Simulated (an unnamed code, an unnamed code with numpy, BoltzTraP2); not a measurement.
## What limits the mobility in KLiBr2 (invented, CuAu-ordered zincblende type)

Estimate the carrier mobilities of KLiBr2 (invented, CuAu-ordered zincblende type) from masses, dielectric constants, phonons and deformation potentials. The cell was relaxed beforehand at this level; its volume lies 0.3 % over that of the starting entry.

Calculated with the unnamed code; DFT PBE, scalar-relativistic, plane waves, PAW.

## (1) The structure

It takes space group P-4m2 (No. 115, tetragonal). The conventional cell has a = 4.598 Å, b = 4.598 Å, c = 6.901 Å, α = 90.00°, β = 90.00°, γ = 90.00°. Nearest to Li lie 4 Br at 2.63 Å. Nearest to K lie 4 Br at 3.16 Å. Nearest to Br lie 2 Li at 2.63 Å and 2 K at 3.16 Å. Farther neighbours and most contacts between anions are not listed.

## (2) Tight relaxation

The runs that follow take small differences, which need a base closer to rest than an ordinary relaxation gives.

The input, input.yaml:

```yaml
crystal:
  lattice:
    - [4.5982090835, 0.0, 0.0]
    - [0.0, 4.5982090835, 0.0]
    - [0.0, 0.0, 6.9006520584]
  atoms:
    - { symbol: Li, position: [0.0, 0.0, 0.0] }
    - { symbol: K, position: [0.5, 0.5, 0.5] }
    - { symbol: Br, position: [0.0, 0.5, 0.1851791756] }
    - { symbol: Br, position: [0.5, 0.0, 0.8148208244] }
kpoints:
  mp_grid: { grid: [6, 6, 4] }
hamiltonian:
  xc: pbe
scf:
  occupations: { method: fixed }
output:
  forces: true
  stress: true
  eigenvalues: true
  write_density: true
  write_potential: true
  elf: true
  volumetric_format: npy
relax:
  adjacent_minimum: "off"
  f_tol: 0.001
  max_steps: 60
  cell: { stress_tol: 0.01 }
```

Run with:

```bash
$ dft run input.yaml --threads 2 --pin off --max-ram 5120MiB --backend cpu --events-out ev --progress --plain --runs-dir out
```

Numbers of over 12 decimals in the logs are rounded to 6 here.

Log:

```text
Engine: dft, x86_64-unknown-linux-gnu
Pseudopotentials: kind: paw
Pseudopotential: Li, paw, valence charge 3, recommended cutoff 420 eV (normal), Li.paw
Pseudopotential: K, paw, valence charge 9, recommended cutoff 420 eV (normal), K.paw
Pseudopotential: Br, paw, valence charge 7, recommended cutoff 420 eV (normal), Br.paw
Functional definition: PBE
  parameter kappa = 0.804
[...]
F+E_penalty+E_count = -7315.17158240 eV   max|allowed force component| = 9.284e-4 eV/Å   (the final SCF, on the basis selected at the relaxed cell)
  cell:  # Å, volume = 145.8156 Å³
    - [4.597643, 0, 0]
    - [0, 4.597643, 0]
    - [0, 0, 6.898162]
  atoms:
    - { symbol: Li, position: [0, 0, 0] }
    - { symbol: K, position: [0.5, 0.5, 0.500000] }
    - { symbol: Br, position: [0, 0.5, 0.184872] }
    - { symbol: Br, position: [0.5, 0.0, 0.815128] }
[key lines of the parts left out:]
SCF converged after 7 iterations
Free energy (F): -7315.171582 eV
Fermi energy:    -0.276212 eV
P = ⅓ Tr σ = -0.0009 GPa (-0.009 kbar)
```

Wall time 16 s (2 threads of AMD EPYC 7R43, shared host); peak memory 0.45 GiB; 31 s of CPU time.

Little changed from the start: no atom moved by 0.005 Å and no cell edge by 0.1 %.

This step gave:

| Quantity | Value |
| --- | --- |
| free energy | -7315.1716 eV |
| pressure | -9.31e-4 GPa |
| energy per atom | -1828.7929 eV |
| volume per atom | 36.45 Å³ |
| VBM k | 0, 0, -0.5 |
| CBM k | 0, 0, 0 |
| gap on the ground-state mesh | 4.098 eV |
| direct gap on the ground-state mesh | 4.131 eV |

## (3) Curvature at the band edges

Central differences along 13 directions give the curvature at each extremum. Two step lengths are used, which the caption names.

The input, input.yaml:

```yaml
crystal:
  lattice:
    - [4.5976434986, 0.0, 0.0]
    - [0.0, 4.5976434986, 0.0]
    - [0.0, 0.0, 6.8981623167]
  atoms:
    - { symbol: Li, position: [0.0, 0.0, 0.0] }
    - { symbol: K, position: [0.5, 0.5, 0.5] }
    - { symbol: Br, position: [0.0, 0.5, 0.184871845] }
    - { symbol: Br, position: [0.5, 0.0, 0.815128155] }
kpoints:
  mp_grid: { grid: [6, 6, 4] }
hamiltonian:
  xc: pbe
scf:
  occupations: { method: gaussian, width: 0.01 }
  n_extra_bands: 10
output:
  eigenvalues: true
  eigenstates:
    kpoints:
      - [0.0, 0.0, 0.0]
      - [0.005853902, 0.0, 0.0]
      - [0.0, 0.005853902, 0.0]
      - [0.0, 0.0, 0.008783013]
      - [0.004139333, 0.004139333, 0.0]
      - [0.004139333, -0.004139333, 0.0]
      - [0.004139333, 0.0, 0.006210528]
      - [0.004139333, 0.0, -0.006210528]
      [... 151 more points cut here ...]
checkpoint:
  read: start.run
  write: ck
  compress: false
  write_wavefunctions: false
  write_every: 100000
```

Log:

```text
Warning: checkpoint.read: basis.xc_grid differs: saved 2, current 1 (points along each axis for each point of the dense box; where the key is left out runs that use forces, runs that use the stress, dielectric runs by a finite field, finite-displacement phonons, runs of phonons.displacement_patterns under a GGA or a meta-GGA, phonons by method: dfpt, dielectric runs by the response, runs on support functions, runs on [...]
[...]
--- Band table (eV; the first three rows and the last of 30) ---
  k-point 0: bands = [... 9 lower, -1.0039, -0.4989, -0.3093, -0.3093, 3.8212, 5.2890, 6.9155, 8.1507, ... 6 higher]
  k-point 1: bands = [... 9 lower, -1.0181, -0.6546, -0.2924, -0.2924, 4.2296, 5.4484, 6.8183, 7.8435, ... 6 higher]
  k-point 2: bands = [... 9 lower, -1.0317, -0.8579, -0.2762, -0.2762, 4.9062, 5.4342, 6.5332, 7.6209, ... 6 higher]
  k-point 29: bands = [... 9 lower, -1.0867, -0.8612, -0.8612, -0.5953, 6.1454, 6.1454, 6.3588, 8.4795, ... 6 higher]
[key lines of the parts left out:]
SCF converged after 3 iterations
Free energy (F): -7315.171775 eV
Fermi energy:    1.772508 eV
```

It took 28 s on 2 threads; peak memory 0.57 GiB.

Numbers from this step:

```yaml
free_energy: -7315.1718 eV
gap: 4.097 eV
gap_on_the_ground_state_mesh: 4.097 eV
direct_gap_on_the_ground_state_mesh: 4.130 eV
least_direct_gap_at_the_extrema: 4.130 eV
```

Principal masses from central differences at 0.008 and 0.03 1/Å; none where several bands meet, where no mass tensor could be fitted or where the gap at the point is too small for a parabola. Band extrema:

```csv
band,point,k1,k2,k3,valleys in the zone,degeneracy,E - E_VBM (eV),direct gap there (eV),m1 (m_e),m2 (m_e),m3 (m_e),DOS mass of one valley (m_e),conductivity mass (m_e),non-parabolicity (1/eV)
conduction,Γ,0,0,0,1,1,4.097,4.13,0.443,0.469,0.469,0.46,0.46,-
valence,Z,0,0,-0.5,1,2,0,5.182,-,-,-,-,-,-
valence,Γ-M 0.50,0.2502,0.2502,0,4,1,-0.0293,5.375,6.67,8.02,9.38,7.95,7.87,-
```

The refined gap is 4.097 eV, within a few meV of the value on the ground-state mesh.

## (4) Deformation potentials

Levels of different cells share no zero. Differences between bands need none; single edges are taken against the potential at the nuclei and a deep semicore band.

This step: DFT PBE, scalar-relativistic, plane waves, PAW (unnamed code with numpy post-processing).

Numbers from this step:

* modulus for uniform scaling (Voigt): 13.3 GPa
* conduction volume potential: 1.576 eV, from the deepest semicore band
* valence volume potential: 2.863 eV, from the deepest semicore band
* longitudinal constants: 18.4, 18.4, 18 GPa, along x, y and z of the run's Cartesian frame, ions relaxed
* effective acoustic potentials: 1.57, 2.99 eV, electrons and holes, as the scattering model takes them: the volume part, with a shear part where a uniaxial potential or b and d were obtained; below cubic symmetry the r.m.s. over the strain directions that were run, each counted once
* bulk modulus: 12.9 GPa
* volume deformation potential of the gap: -1.287 eV, dE_gap/dlnV
* pressure coefficient of the gap: 77 meV/GPa

Central differences at +-0.005; hydro per unit volume strain; mean over a degenerate set; potential at the nuclei: smooth potential under a Gaussian of 0.2 Å, mean over atoms; neither reference gives absolute potentials. Deformation, by row:

```csv
strain,band,point,kx (Å⁻¹),ky (Å⁻¹),kz (Å⁻¹),"dE/d(strain), from the electrostatic potential at the nuclei (eV)",the same from the deepest semicore band (eV),lowest branch less the mean (eV),highest branch less the mean (eV)
hydro,conduction,Γ,0,0,0,-0.338,1.576,-,-
hydro,valence,Z,0,0,-0.455,0.949,2.863,0,0
xx,conduction,Γ,0,0,0,-0.171,2.185,-,-
xx,valence,Z,0,0,-0.455,0.729,3.085,-1.551,1.551
zz,conduction,Γ,0,0,0,-0.652,0.425,-,-
zz,valence,Z,0,0,-0.455,1.367,2.444,0,0
```

One per cent more volume, by uniform scaling, moves the gap of 4.10 eV by -13 meV.

## (5) Zone-centre phonons and dielectric response

Polar scattering is set by the two dielectric constants and the longitudinal optical modes, which linear response at the zone centre gives.

This step: DFT PBE, scalar-relativistic, plane waves, PAW (unnamed code).

input.yaml, the sections that differ from step 3:

```yaml
scf:
  occupations: { method: fixed }
output:
  eigenvalues: true
phonons:
  method: dfpt
  dielectric: true
  rigid_motions: translations
# crystal, kpoints, hamiltonian: as in step 3
# checkpoint: removed
```

Log:

```text
[...]
Crystal: 4 atoms, lattice volume = 145.816 Å³
Basis set: ecut = 420 eV, 2855 PW (Γ), exchange–correlation on 64×64×96 points (8 copies of the dense FFT grid, shifted against one another)
Bands: 17, of which v1, the nominal top of the filled ones, is band 13 counted from 1 (12 counted from 0)
Symmetry: 8 space group operations
k-points: 76 of 144 (irreducible under 1 space group operation, time reversal used)
[...]
optical modes at Γ + LO–TO along q̂ = [1.0000, 0.0000, 0.0000]:
      ω (cm⁻¹)  modes    IR ((D/Å)²/amu)
[...]
optical modes at Γ + LO–TO along q̂ = [0.0000, 1.0000, 0.0000]:
      ω (cm⁻¹)  modes    IR ((D/Å)²/amu)
[...]
optical modes at Γ + LO–TO along q̂ = [0.0000, 0.0000, 1.0000]:
      ω (cm⁻¹)  modes    IR ((D/Å)²/amu)
[...]
117.24      2             1.3355
        168.96      1             1.1100
        214.51      2             9.6284
        299.73      1             2.6264
[key lines of the parts left out:]
SCF converged after 8 iterations
Free energy (F): -7315.171582 eV
Fermi energy:    -0.276209 eV
```

Wall time 2.1 min (2 threads); peak memory 1.1 GiB.

Numbers from this step:

| Item | Value |
| --- | --- |
| free energy | -7315.1716 eV |
| point group | -42m |
| gap on the ground-state mesh | 4.098 eV |
| direct gap on the ground-state mesh | 4.131 eV |

ε∞:

```
2.36 0.00 0.00
0.00 2.36 0.00
0.00 0.00 2.37
```

ε₀ (ions relaxed, fixed cell):

```
5.04 0.00 0.00
0.00 5.04 0.00
0.00 0.00 4.09
```

Born charge (rows field, columns displacement) (e), principal values of the symmetric part by kind of site:

```csv
atom,atoms with these values,low,middle,high,mean
Li1,1,0.80,1.14,1.14,1.03
K2,1,0.98,0.98,1.29,1.08
Br3,2,-1.25,-1.04,-0.87,-1.05
```

In full for Br3:

```
-0.87  0.00  0.00
 0.00 -1.25  0.00
 0.00  0.00 -1.04
```

Transverse modes. Lines of the infrared spectrum (strongest = 100):

```csv
position (cm⁻¹),label,"IR intensity ((D/A)^2/amu), degenerate modes summed, relative"
50,E,1.5
98,A1,0.0
117,E,14
140,B2,19
214,E,100
275,B2,20
```

No LO-TO term; unit eigenvectors of the mass-weighted matrix. Modes at Γ, with each element's share of the kinetic energy:

```csv
mode,frequency (cm⁻¹),symmetry,Li %,K %,Br %
1,0.0,-,3,19,78
2,0.0,-,3,19,78
3,0.0,-,3,19,78
4,49.7,E,3,20,78
5,49.7,E,3,20,78
6,98.4,A1,0,0,100
7,117.2,E,0,61,39
8,117.2,E,0,61,39
9,140.1,B2,1,79,21
10,214.5,E,94,0,6
11,214.5,E,94,0,6
12,275.1,B2,96,2,2
```

Displacements in mode 4 (49.7 cm⁻¹), the largest set to 1:
```
Li1 -0.02  0.74  0.00
K2   0.02 -0.86  0.00
Br3  0.01  1.00  0.00
Br4 -0.02 -0.64  0.00
```

Displacements in mode 6 (98.4 cm⁻¹), the largest set to 1:
```
Li1  0.00  0.00  0.00
K2   0.00  0.00  0.00
Br3  0.00  0.00 -1.00
Br4  0.00  0.00  1.00
```

The ions raise the dielectric constant from 2.36 to 4.72, as means over the axes. At Γ itself the modes leave out the LO-TO term; with it the longitudinal polar modes lie above their transverse partners.

## (6) Polaron and mobility models

The masses and dielectric data now enter closed formulas: Feynman's polaron for polar coupling.

This step: DFT PBE, scalar-relativistic, plane waves, PAW (unnamed code with numpy post-processing).

Isotropic Froehlich model, one effective LO mode; binding, v, w, mass and radius near 0 K, while the mobility takes v and w at 300 K. Polarons, by row:

```csv
carrier,Froehlich alpha,alpha hw (meV),Feynman binding energy (meV),v,w,model mass v²/w² (band masses),radius (Å),Hellwarth mobility at 300 K (cm²/Vs)
electron,3.01,92.5,97.2,3.38,2.5,1.83,22.9,14.4
hole,15.3,469,854,31.4,1.07,861,1,0.0103
```

Polar modes alone. The electron mobility, Hellwarth polaron by temperature:

```csv
temperature (K),"electron mobility, Hellwarth polaron (cm²/Vs)"
100,81.1
150,32.6
200,21.3
300,14.4
400,11.9
500,10.6
700,9.09
```

Polar modes alone. The hole mobility, Hellwarth polaron by temperature:

```csv
temperature (K),"hole mobility, Hellwarth polaron (cm²/Vs)"
100,2.32
150,0.24
200,0.0573
300,0.0103
400,0.0047
500,0.00349
700,0.00341
```

Formulas: α = (e²/4πε₀ħ)(1/ε∞ − 1/ε₀)√(m/2ħω) with the density-of-states mass of one valley; Feynman's variational v and w at temperature (Ōsaka), with Hellwarth's mobility on the conductivity mass; acoustic rate ∝ D² kT g(E)/C; Brooks–Herring impurities; elastic rates added at each energy, and the polar term solved with its in-scattering on Rode's ladder of energies E ± ħω; hydrogenic level 13.6 eV · m/ε₀² on the conductivity mass.

The models took:

| Item | Value |
| --- | --- |
| masses from | DFT PBE, scalar-relativistic, plane waves, PAW  |
| coupling from | DFT PBE, scalar-relativistic, plane waves, PAW  |
| ε∞ | 2.365  |
| ε static | 4.721  |
| LO energy | 30.71 meV, effective (Hellwarth-Biaggio B) |
| longitudinal modulus | 18.3 GPa |
| potential reference | deepest semicore band  |
| electron DOS mass | 0.46 m_e, one valley and band |
| electron conductivity mass | 0.46 m_e |
| electron valleys or bands | 1  |
| hole DOS mass | 11.8 m_e, one valley and band |
| hole conductivity mass | 14.5 m_e |
| hole valleys or bands | 2  |

## (7) Results

```
electron polaron : α = 3.01, binding 97.2 meV, Hellwarth mobility (polar modes) 14.4 cm²/Vs at 300 K
hole polaron     : α = 15.3, binding 854 meV, Hellwarth mobility (polar modes) 0.0103 cm²/Vs at 300 K
```

In words: The electron couples with intermediate strength. The hole couples strongly (α over 6): the continuum model fails near the lattice spacing, and a small polaron is likely. No relaxation-time mobility is given for the electron: its polar coupling is too strong for a scattering picture. No relaxation-time mobility is given for the hole: its polar coupling is too strong for a scattering picture. The continuum model cannot tell whether a carrier traps itself on a few atoms, as holes do in many halides and oxides. The polaron radius of the hole lies under the size of the cell, where the continuum picture fails. The pressure coefficient in the table follows from the strain along each axis, since pressure strains this cell unevenly. These are closed-form models on parabolic, isotropic bands, good for trends. They leave out intervalley, optical deformation and piezoelectric scattering, so where polar coupling is weak the mobilities can be several times too high, for holes up to ten times. Semilocal functionals usually give gaps that are too small, and light masses that are too light along with them. Spin–orbit coupling is left out, which can shift and split bands of the heavier elements. The structure was built on a prototype and is not known to exist; its stability against other structures was not tested. Below cubic symmetry pressure strains the axes unequally, so the pressure coefficient is built from the potentials along the axes and differs from −a/B.

[Launcher and loader lines and one remark on files are left out of these logs.]

[Logs are printed without paths, hosts, clocks, repeated set-up lines and the standing remarks that a program may print on its own settings, such as how far it seeks lower states.]

[Hosts, paths, dates, database ids (printed as entryN), source tags and the programs' standing remarks are cut or masked in the printed files.]
